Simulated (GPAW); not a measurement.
# 2H-TaS2 monolayer: work function by functional and basis

Wanted: work functions and dipole of 2H-TaS2 monolayer, with the cost of each level.

Main program and level: GPAW 26.7.0; GPAW, PAW setups; layer in a repeated cell with vacuum, relaxation of atoms and in-plane cell, in the first sound run; inputs show where later runs differ.

Most raw output is cut from this account.

### 1. Starting point

The cell holds 3 atoms: 2 S and 1 Ta. Its edges and angles: a = 3.340 Å, b = 3.340 Å, c = 17.488 Å, α = 90.0°, β = 90.0°, γ = 120.0°. Vacuum lies along c.

### 2. Relaxing the atoms

Forces are removed first; all later runs use this geometry.

File run.py:

```python
import json
import numpy as np
from ase import Atoms
from ase.filters import FrechetCellFilter
from ase.optimize import BFGS
from gpaw import GPAW, PW

slab = Atoms(
    ['S', 'Ta', 'S'],
    positions=[
        [-0.00000, 1.92835, 7.00000],
        [0.00000, 0.00000, 8.74398],
        [-0.00000, 1.92835, 10.48796]],
    cell=[[3.34, 0.0, 0.0], [-1.67, 2.89252, 0.0], [0.0, 0.0, 17.488]],
    pbc=[True, True, True])

slab.calc = GPAW(mode=PW(600), xc='PBE', kpts={'size': (9, 9, 1), 'gamma': True},
                 occupations={'name': 'fermi-dirac', 'width': 0.05}, nbands='160%',
                 convergence={'density': 1e-05}, maxiter=200,
                 symmetry={'tolerance': 1e-3}, txt='slab.txt')
result = {}
# The in-plane cell is free; stress needs a cell that repeats along all three vectors
path = []
opt = BFGS(FrechetCellFilter(slab, mask=[1, 1, 0, 0, 0, 1]), maxstep=0.2)
opt.attach(lambda: path.append((slab.get_potential_energy(), slab.positions.tolist(), slab.get_forces().tolist())))
result['relaxed'] = bool(opt.run(fmax=0.02, steps=45))
result['path'] = path
result['cell'] = slab.cell.tolist()
print('in-plane lattice', slab.cell.cellpar().round(4)[[0, 1, 5]])
energy = slab.get_potential_energy()
fermi = slab.calc.get_fermi_level()
v = slab.calc.get_electrostatic_potential().mean((0, 1)) - fermi
n = slab.calc.get_pseudo_density().mean((0, 1))
L = slab.cell[2, 2]
z = np.arange(len(v)) * L / len(v)
low, high = slab.positions[:, 2].min(), slab.positions[:, 2].max()
below, above = np.interp([low - 4.8, high + 4.8], z, v)
slopes = [np.interp(x, z, np.gradient(v, z)) for x in (low - 4.8, high + 4.8)]
eps = np.array([[slab.calc.get_eigenvalues(k, s) for k in range(len(slab.calc.get_ibz_k_points()))]
                for s in range(slab.calc.get_number_of_spins())]) - fermi
top, bottom = eps[eps < 0].max(), eps[eps > 0].min()
dipole = slab.get_dipole_moment()[2]
print(f'energy {energy:.4f} eV, Fermi level {fermi:.4f} eV, dipole {dipole:.5f} e A')
print(f'potential 4.8 A off the faces, from the Fermi level: lower {below:.4f} eV, upper {above:.4f} eV')
print(f'slope of the potential there: lower {slopes[0]:.5f}, upper {slopes[1]:.5f} eV/A')
print(f'nearest levels on the mesh: {top:.4f} and {bottom:.4f} eV')
print('magnetic moment', round(slab.get_magnetic_moment(), 3))
result.update(energy=energy, fermi=fermi, dipole=dipole, below=below, above=above, slopes=slopes, edges=[top, bottom],
              z=z.tolist(), v=v.tolist(), n=n.tolist(), positions=slab.positions.tolist(),
              forces=slab.get_forces(apply_constraint=False).tolist(), moments=slab.get_magnetic_moments().tolist())
json.dump(result, open('result.json', 'w'))
```

The run is started by

```
$ OMP_NUM_THREADS=1 OPENBLAS_NUM_THREADS=1 python run.py
```

Elapsed: 1.7 min, on 1 thread of INTEL XEON PLATINUM 8581C at 2.10GHz (Emerald Rapids), shared host; peak memory 0.29 GiB.

This step gave:

```yaml
dipole_along_the_normal: -4.05e-4 e·Å
levels_nearest_the_fermi_level_on_the_mesh: -0.04947, 0.01462 eV from the Fermi level
```

Electrostatic potential energy of an electron (without an applied field's), less the Fermi level, planar mean against z:

z (Å), electrostatic potential energy of an electron (without an applied field's), less the Fermi level, planar mean (eV) and a bar from the least value:
```
        0        5.9 ##############################
        1        5.9 ##############################
        2        5.9 ##############################
        3        5.9 ##############################
        4        5.9 ##############################
        5        5.9 ##############################
        6        4.8 #############################
        7      -13.1 #####
        8       -6.5 ##############
        9      -17.3 
       10      -10.7 ########
       11        0.8 #######################
       12        5.7 ##############################
       13        5.9 ##############################
       14        5.9 ##############################
       15        5.9 ##############################
       16        5.9 ##############################
       17        5.9 ##############################
```

The pseudo valence density, planar mean by z:

```
z (Å)  pseudo valence density, planar mean (e/Å³)
 0.00                                           0
 0.52                                           0
 0.87                                           0
 1.40                                           0
 1.92                                           0
 2.27                                           0
 2.80                                      2.6e-6
 3.32                                      1.3e-5
 3.67                                      3.9e-5
 4.20                                      2.0e-4
 4.72                                     0.00104
 5.07                                     0.00317
 5.60                                      0.0172
 6.12                                      0.0901
 6.47                                       0.227
 7.00                                       0.374
 7.52                                       0.472
 7.87                                       0.452
 8.39                                       0.810
 8.92                                        1.08
 9.44                                       0.476
 9.79                                       0.466
10.32                                       0.365
10.84                                       0.314
11.19                                       0.148
11.72                                      0.0303
12.24                                     0.00556
12.59                                     0.00181
13.12                                      3.4e-4
13.64                                      6.7e-5
13.99                                      2.3e-5
14.52                                      4.5e-6
15.04                                           0
15.39                                           0
15.91                                           0
16.44                                           0
16.79                                           0
17.31                                           0
```

The relaxation lowered the energy of the cell by 0.494 eV (energies extrapolated to zero smearing; the optimiser's log prints free energies). The largest force left on a free atom is 0.0017 eV/Å.

### 3. The slab's potential

With the geometry fixed, the planar mean of the potential gives the vacuum level on each side.

This step: GPAW, PAW setups; slab in vacuum (GPAW 26.7.0).

The cell differs from the one that the last finished run ended in (c 17.488 → 17.128 Å).

Edit run.py of step 2 so:

```diff
@@ -3,4 +3,2 @@
 from ase import Atoms
-from ase.filters import FrechetCellFilter
-from ase.optimize import BFGS
 from gpaw import GPAW, PW
@@ -10,21 +8,14 @@
     positions=[
-        [-0.00000, 1.92835, 7.00000],
-        [0.00000, 0.00000, 8.74398],
-        [-0.00000, 1.92835, 10.48796]],
-    cell=[[3.34, 0.0, 0.0], [-1.67, 2.89252, 0.0], [0.0, 0.0, 17.488]],
-    pbc=[True, True, True])
+        [-0.00000, 1.92981, 7.00000],
+        [0.00000, 0.00000, 8.56420],
+        [-0.00000, 1.92981, 10.12840]],
+    cell=[[3.34252, 0.0, 0.0], [-1.67126, 2.89471, 0.0], [0.0, 0.0, 17.1284]],
+    pbc=[True, True, False])
 
-slab.calc = GPAW(mode=PW(600), xc='PBE', kpts={'size': (9, 9, 1), 'gamma': True},
+slab.calc = GPAW(mode=PW(400), xc='PBE', kpts={'size': (9, 9, 1), 'gamma': True},
                  occupations={'name': 'fermi-dirac', 'width': 0.05}, nbands='160%',
                  convergence={'density': 1e-05}, maxiter=200,
+                 poissonsolver={'dipolelayer': 'xy'},
                  symmetry={'tolerance': 1e-3}, txt='slab.txt')
 result = {}
-# The in-plane cell is free; stress needs a cell that repeats along all three vectors
-path = []
-opt = BFGS(FrechetCellFilter(slab, mask=[1, 1, 0, 0, 0, 1]), maxstep=0.2)
-opt.attach(lambda: path.append((slab.get_potential_energy(), slab.positions.tolist(), slab.get_forces().tolist())))
-result['relaxed'] = bool(opt.run(fmax=0.02, steps=45))
-result['path'] = path
-result['cell'] = slab.cell.tolist()
-print('in-plane lattice', slab.cell.cellpar().round(4)[[0, 1, 5]])
 energy = slab.get_potential_energy()
```

Elapsed: 9.2 s, on 1 thread; peak memory 0.17 GiB.

Numbers from this step:

* dipole along the normal: -1.06e-5 e·Å
* levels nearest the Fermi level on the mesh: -0.04957, 0.01465 eV from the Fermi level
* upper work function: 5.948 eV
* lower work function: 5.948 eV

Electrostatic potential energy of an electron (without an applied field's), less the Fermi level, planar mean against z:

```
z (Å)  electrostatic potential energy of an electron (without an applied field's), less the Fermi level, planar mean (eV)
  0.0                                                                                                                5.95
  0.5                                                                                                                5.95
  1.0                                                                                                                5.95
  1.5                                                                                                                5.95
  2.0                                                                                                                5.95
  2.5                                                                                                                5.95
  3.0                                                                                                                5.95
  3.5                                                                                                                5.95
  4.0                                                                                                                5.94
  4.5                                                                                                                5.93
  5.0                                                                                                                5.87
  5.5                                                                                                                5.55
  6.0                                                                                                                3.98
  6.5                                                                                                               -3.11
  7.0                                                                                                               -16.2
  7.5                                                                                                               -6.75
  8.0                                                                                                               -9.58
  8.5                                                                                                               -20.2
  9.0                                                                                                               -12.7
  9.5                                                                                                               -5.73
 10.0                                                                                                               -15.1
 10.5                                                                                                               -6.76
 11.0                                                                                                                2.97
 11.5                                                                                                                5.34
 12.0                                                                                                                5.83
 12.5                                                                                                                5.92
 13.0                                                                                                                5.94
 13.5                                                                                                                5.95
 14.0                                                                                                                5.95
 14.5                                                                                                                5.95
 15.0                                                                                                                5.95
 15.5                                                                                                                5.95
 16.0                                                                                                                5.95
 16.5                                                                                                                5.95
 17.0                                                                                                                5.95
```

The pseudo valence density, planar mean by z:

```
z (Å)  pseudo valence density, planar mean (e/Å³)
 0.00                                           0
 0.43                                           0
 0.86                                           0
 1.28                                           0
 1.93                                           0
 2.36                                      1.3e-6
 2.78                                      4.5e-6
 3.21                                      1.7e-5
 3.64                                      6.1e-5
 4.07                                      2.3e-4
 4.50                                      9.0e-4
 4.92                                     0.00352
 5.57                                      0.0280
 5.99                                       0.106
 6.42                                       0.293
 6.85                                       0.369
 7.28                                       0.464
 7.71                                       0.452
 8.14                                       0.696
 8.78                                        1.02
 9.21                                       0.500
 9.63                                       0.468
10.06                                       0.386
10.49                                       0.375
10.92                                       0.188
11.35                                      0.0552
11.99                                     0.00702
12.42                                     0.00177
12.85                                      4.6e-4
13.27                                      1.2e-4
13.70                                      3.1e-5
14.13                                      8.2e-6
14.56                                      2.2e-6
14.99                                           0
15.63                                           0
16.06                                           0
16.49                                           0
16.91                                           0
```

The potential is flat to 5.4e-5 eV/Å where it is read, so the vacuum is wide enough.

### 4. Self-consistent run: xc = "LDA"

The same geometry under LDA, to see how far the functional moves the levels against the vacuum.

Edit run.py of step 3 so:

```diff
@@ -14,3 +14,3 @@
 
-slab.calc = GPAW(mode=PW(400), xc='PBE', kpts={'size': (9, 9, 1), 'gamma': True},
+slab.calc = GPAW(mode=PW(400), xc='LDA', kpts={'size': (9, 9, 1), 'gamma': True},
                  occupations={'name': 'fermi-dirac', 'width': 0.05}, nbands='160%',
```

It took 9.6 s on 1 thread; peak memory 0.17 GiB.

Numbers from this step:

- levels nearest the Fermi level on the mesh: -0.05584, 0.02843 eV from the Fermi level
- upper work function: 6.198 eV
- lower work function: 6.198 eV

Table of electrostatic potential energy of an electron (without an applied field's), less the Fermi level, planar mean by z:

z (Å), electrostatic potential energy of an electron (without an applied field's), less the Fermi level, planar mean (eV) and a bar from the least value:
```
      0.0        6.2 ##############################
      0.5        6.2 ##############################
      1.0        6.2 ##############################
      1.5        6.2 ##############################
      2.0        6.2 ##############################
      2.5        6.2 ##############################
      3.0        6.2 ##############################
      3.5        6.2 ##############################
      4.0        6.2 ##############################
      4.5        6.2 ##############################
      5.0        6.1 ##############################
      5.5        5.8 ##############################
      6.0        4.2 ############################
      6.5       -2.9 ####################
      7.0      -15.9 ####
      7.5       -6.5 ###############
      8.0       -9.2 ############
      8.5      -19.8 
      9.0      -12.3 #########
      9.5       -5.4 #################
     10.0      -14.8 ######
     10.5       -6.5 ###############
     11.0        3.2 ###########################
     11.5        5.6 #############################
     12.0        6.1 ##############################
     12.5        6.2 ##############################
     13.0        6.2 ##############################
     13.5        6.2 ##############################
     14.0        6.2 ##############################
     14.5        6.2 ##############################
     15.0        6.2 ##############################
     15.5        6.2 ##############################
     16.0        6.2 ##############################
     16.5        6.2 ##############################
     17.0        6.2 ##############################
```

Pseudo valence density, planar mean against z:

```
z (Å)  pseudo valence density, planar mean (e/Å³)
 0.00                                           0
 0.43                                           0
 0.86                                           0
 1.28                                           0
 1.93                                           0
 2.36                                           0
 2.78                                      4.2e-6
 3.21                                      1.6e-5
 3.64                                      5.8e-5
 4.07                                      2.3e-4
 4.50                                      9.0e-4
 4.92                                     0.00359
 5.57                                      0.0285
 5.99                                       0.105
 6.42                                       0.292
 6.85                                       0.369
 7.28                                       0.463
 7.71                                       0.452
 8.14                                       0.697
 8.78                                        1.02
 9.21                                       0.501
 9.63                                       0.467
10.06                                       0.387
10.49                                       0.373
10.92                                       0.187
11.35                                      0.0557
11.99                                     0.00720
12.42                                     0.00179
12.85                                      4.5e-4
13.27                                      1.2e-4
13.70                                      2.9e-5
14.13                                      7.5e-6
14.56                                      2.0e-6
14.99                                           0
15.63                                           0
16.06                                           0
16.49                                           0
16.91                                           0
```

Force by atom:

```
atom  x (eV/Å)  y (eV/Å)  z (eV/Å)   size
  S1     0.000     0.000     0.674  0.674
 Ta2     0.000     0.000     0.000  0.000
  S3     0.000     0.000    -0.674  0.674
```

The upper face's work function is 6.198 eV, against 5.948 eV in the first plane-wave PBE run at this geometry.

(Continued in part 2 of 2.)

[Logs are printed without paths, hosts, clocks, repeated set-up lines and the standing remarks that a program may print on its own settings, such as how far it seeks lower states.]

[Hosts, paths, dates, database ids (printed as entryN), source tags and the programs' standing remarks are cut or masked in the printed files.]
